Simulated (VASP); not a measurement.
# Absorption of a 560 nm film of hypothetical cubic CdCuCl₃: ray optics and interference

How much light a film absorbs decides how thick a detector or solar absorber must be. The quick estimate follows rays and adds their intensities. In a smooth film the waves themselves add, and the estimate has to be tested against that sum. The example is CdCuCl₃ in the cubic perovskite structure, a hypothetical compound, on a transparent substrate and lit at normal incidence.

## From the dielectric function to the absorbed share

In a non-magnetic medium the wave equation gives a plane wave the complex index $N=n+i\kappa=\sqrt{\varepsilon}$, with $\varepsilon=\varepsilon_1+i\varepsilon_2$. Separating the parts of $N^2$ gives $n^2-\kappa^2=\varepsilon_1$ and $2n\kappa=\varepsilon_2$. Since $n^2+\kappa^2=|\varepsilon|$,

$$n=\sqrt{\frac{|\varepsilon|+\varepsilon_1}{2}},\qquad \kappa=\frac{\varepsilon_2}{2n}.$$

The field falls as $e^{-2\pi\kappa z/\lambda}$ and the intensity as its square, so $\alpha=4\pi\kappa/\lambda$. Continuity of the tangential electric and magnetic fields at a face gives Fresnel's reflectivity

$$R=\left|\frac{N_1-N_2}{N_1+N_2}\right|^2 .$$

Let $\tau=e^{-\alpha d}$ be the transmission of one pass. A share $1-R_1$ enters, and the first pass absorbs $1-\tau$ of it. The back face returns $R_2\tau$ for a second pass, and each further round trip multiplies the intensity by $R_1R_2\tau^2$. The geometric series gives

$$A=\frac{(1-R_1)(1-\tau)(1+R_2\tau)}{1-R_1R_2\tau^2}.$$

Two approximations enter here. Phases are ignored, and so is the small mixed energy flux of forward and backward waves inside an absorbing medium. The substrate is taken as endless, so nothing returns from its rear side.

Adding amplitudes instead gives Airy's formula,

$$r=\frac{r_1+r_2p}{1+r_1r_2p},\qquad p=e^{4\pi iNd/\lambda},\qquad |p|=\tau .$$

The same formula describes a lossless coating of index $n_c$ on a thick medium. For a quarter-wave layer $p=-1$, and inserting the two Fresnel amplitudes gives

$$r=\frac{N-n_c^2}{N+n_c^2}.$$

For $\kappa\ll n$ this vanishes at $n_c=\sqrt n$, with thickness $d_c=\lambda/(4n_c)$.

## The film in numbers

The dielectric function comes from a density-functional calculation with the r2SCAN functional, in the independent-particle picture. Starting structures of one or more of the runs came from the Crystallography Open Database. The crystal is cubic, so one $\varepsilon$ serves every polarisation. The residual pressure is about −0.05 GPa and is listed below rounded to the nearest tenth; it is negligible and enters no step. Its symbol $p$ in the table is unrelated to the phase factor $p$ above.

| quantity | symbol | value | unit | origin |
| --- | --- | --- | --- | --- |
| residual pressure of the cell at this level | $p$ | −0.10 | GPa | computed [1] |
| k-point mesh of the calculation | $\mathbf{k}$ | 8×8×8 | – | setting of the run |
| Lorentzian broadening of the spectrum | $\eta$ | 0.1 | eV | setting of the run |
| least direct gap | $E_g^{dir}$ | 1.244 | eV | computed [1] |
| photon energy | $E$ | 2.098 | eV | chosen condition |
| ε₁ at that energy | $\varepsilon_1$ | 4.328 | – | computed [1] |
| ε₂ at that energy | $\varepsilon_2$ | 0.4178 | – | computed [1] |
| film thickness | $d$ | 560 | nm | chosen condition |
| refractive index of the substrate | $n_s$ | 1.45 | – | chosen condition |

[1] Computed: VASP 6.6.1, plane waves and PAW, Kohn-Sham DFT, r2SCAN.

Constants: $hc$ = 1239.8 eV nm.

The photon energy lies 0.854 eV above the computed direct gap. The wavelength is

$$\lambda=\frac{hc}{E}=\frac{1239.8\ \text{eV nm}}{2.098\ \text{eV}}=590.9\ \text{nm}.$$

The optical constants follow:

$$|\varepsilon|=\sqrt{4.328^2+0.4178^2}=4.348,$$

$$n=\sqrt{\frac{4.348+4.328}{2}}=2.083,\qquad \kappa=\frac{0.4178}{2\times2.083}=0.1003.$$

With $10^7$ nm in a centimetre,

$$\alpha=\frac{4\pi\times0.1003}{590.9\ \text{nm}}\times10^7\ \frac{\text{nm}}{\text{cm}}=21300\ \text{cm}^{-1}.$$

The absorption depth $1/\alpha$ is about 0.47 µm, a little less than the film thickness. One pass transmits

$$\tau=\exp(-21300\ \text{cm}^{-1}\times560\times10^{-7}\ \text{cm})=0.303.$$

The front face borders on air, the back face on the substrate:

$$R_1=\frac{(2.083-1)^2+0.1003^2}{(2.083+1)^2+0.1003^2}=\frac{1.183}{9.515}=0.124,$$

$$R_2=\frac{(2.083-1.450)^2+0.1003^2}{(2.083+1.450)^2+0.1003^2}=\frac{0.4107}{12.49}=0.0329.$$

A single pass absorbs

$$A_1=(1-0.124)(1-0.303)=0.611,$$

and all passes together absorb

$$A=\frac{(1-0.124)(1-0.303)(1+0.0329\times0.303)}{1-0.124\times0.0329\times0.303^2}=\frac{0.6167}{0.9996}=0.617.$$

The coating needs

$$n_c=\sqrt{2.083}=1.44,\qquad d_c=\frac{590.9\ \text{nm}}{4\times1.44}=103\ \text{nm}.$$

Because $\kappa$ is not zero, an amplitude of about $\kappa/2n$ survives at the coated front, which is less than one part in a thousand in intensity. The wave returning from the back face is not cancelled by this design, and it leaves the coated film a reflectance of a few parts in a thousand.

## Adding the waves

The optical thickness in half wavelengths is

$$\frac{2nd}{\lambda}=\frac{2\times2.083\times560}{590.9}=3.95.$$

This is close to a whole number, so $p$ is nearly real and positive. The amplitudes $r_1$ and $r_2$ have opposite signs, because the film has a higher index than either neighbour. The two reflections therefore oppose each other.

The coherent sum uses $t_1=1+r_1$, $t_2=1+r_2$ and

$$R=|r|^2,\qquad T=\frac{n_s|t_1t_2|^2|p|}{|1+r_1r_2p|^2}.$$

In the last row of the table the two columns hold the real quantities $R$ and $T$, in that order.

amplitudes for the coherent sum: r = (r₁ + r₂p)/(1 + r₁r₂p), with R = ∣r∣², T = n_s∣t₁t₂∣²∣p∣/∣1 + r₁r₂p∣², t₁ = 1 + r₁, t₂ = 1 + r₂ (from n, κ, d and λ above):

| quantity | real part | imaginary part |
| --- | --- | --- |
| r₁ = (1 − N)/(1 + N) | −0.352 | −0.0211 |
| r₂ = (N − n_s)/(N + n_s) | 0.180 | 0.0233 |
| p = exp(4πiNd/λ) | 0.287 | −0.0969 |
| R and T of the film | 0.0934 | 0.267 |

The absorbed share is $1-R-T$, about 0.64.

| step | symbol | value | unit |
| --- | --- | --- | --- |
| wavelength | $\lambda$ | 590.9 | nm |
| modulus of ε | $∣\varepsilon∣$ | 4.348 | – |
| refractive index | $n$ | 2.083 | – |
| extinction coefficient | $\kappa$ | 0.1003 | – |
| absorption coefficient | $\alpha$ | 21300 | 1/cm |
| transmission of one pass | $\tau$ | 0.303 | – |
| reflectivity of the front face | $R_1$ | 0.124 | – |
| reflectivity of the back face | $R_2$ | 0.0329 | – |
| absorbed share, single pass | $A_1$ | 0.611 | – |
| absorbed share, all passes added as intensities | $A$ | 0.617 | – |
| index of the ideal coating | $n_c$ | 1.44 | – |
| its thickness | $d_c$ | 103 | nm |
| optical thickness of the film in half wavelengths | $2nd/\lambda$ | 3.95 | – |

| quantity | by hand | reference | unit | hand value less reference |
| --- | --- | --- | --- | --- |
| absorbed share, all passes | 0.617 | 0.639 (a) | – | −0.022 (−3.4 %) |
| absorbed share, single pass | 0.611 | 0.639 (a) | – | −0.028 (−4.4 %) |
| front-face reflectivity, against the reflectance of the whole film | 0.124 | 0.0934 (a) | – | +0.0306 (+33 %) |

(a) Exact coherent solution for the same film (Airy's formula with the complex index).

## What interference changes

The reference is the exact coherent solution for the same film and the same optical constants. It tests the adding of intensities and leaves the constants untested. The ray sum falls short by 0.022 in absorbed share. The cause is shown by the amplitudes: the film reflects about 0.03 less than rays predict, and roughly two thirds of that light is absorbed while the rest reaches the substrate. Repeated passes matter less, adding only 0.006 to the single-pass value.

The relative miss in reflectance is much larger, since $R_1$ describes one face and the reference the whole film. The interference term is proportional to $r_1r_2\tau$, so absorption has already damped it.

Its sign belongs to this thickness. One half wavelength in the film is about 140 nm. A film thinner by some 30 nm would show almost no interference term in reflection, and one thinner by some 60 nm would reflect more than the ray sum says. Intensities may be added when the thickness varies enough across the lit area to carry the phase of $p$ through a full turn. Broadband light is no substitute in so thin a film: one fringe spans about 0.5 eV, and the optical constants can change markedly over that range. A smooth film thinner than a wavelength needs the coherent sum.

## The input that limits the accuracy

For the crystal itself the weak input is $\varepsilon_2$. At fixed $n$ and $\lambda$, $\alpha\propto\varepsilon_2$. Differentiating the single-pass expression gives

$$\frac{d\ln A_1}{d\ln\alpha}=\frac{\alpha d\,\tau}{1-\tau}\approx0.5,$$

so near this thickness the absorbed share grows roughly as the square root of $\varepsilon_2$. Halving $\varepsilon_2$ would bring it to about 0.4, and doubling it to about 0.8.

The doubt may be larger than a factor of two. The filling of the computed bands agrees with charge counting: copper is Cu⁺ with a filled d shell. Semilocal functionals place such d states too high. In copper(I) halides the gap can come out too small by more than an eV. An error of that size would put the real direct edge above the chosen photon energy. The film would then be nearly transparent there, apart from excitonic absorption or phonon-assisted absorption across a lower indirect gap, neither of which is included. The broadening of 0.1 eV is a smaller concern.

The structure adds a further doubt: either metal ion is much smaller than the caesium whose large site one of them must fill, so the ideal cubic arrangement would probably distort. The absorbed share of about 0.64 therefore holds for the computed model crystal, and the interference correction to it is far smaller than the change that a real edge above the photon energy would bring.

Measured cost of this study's runs, whether or not they are used above (VASP, r2SCAN, CdCuCl3, 5 atoms, cutoff 400 eV), all on 2 MPI ranks of AMD EPYC 7R43 (Zen 3), shared host:

| run | k-mesh | wall time |
| --- | --- | --- |
| cell relaxation | 5×5×5 | 77 s |
| SCF and optical response | 8×8×8 | 8.6 min |
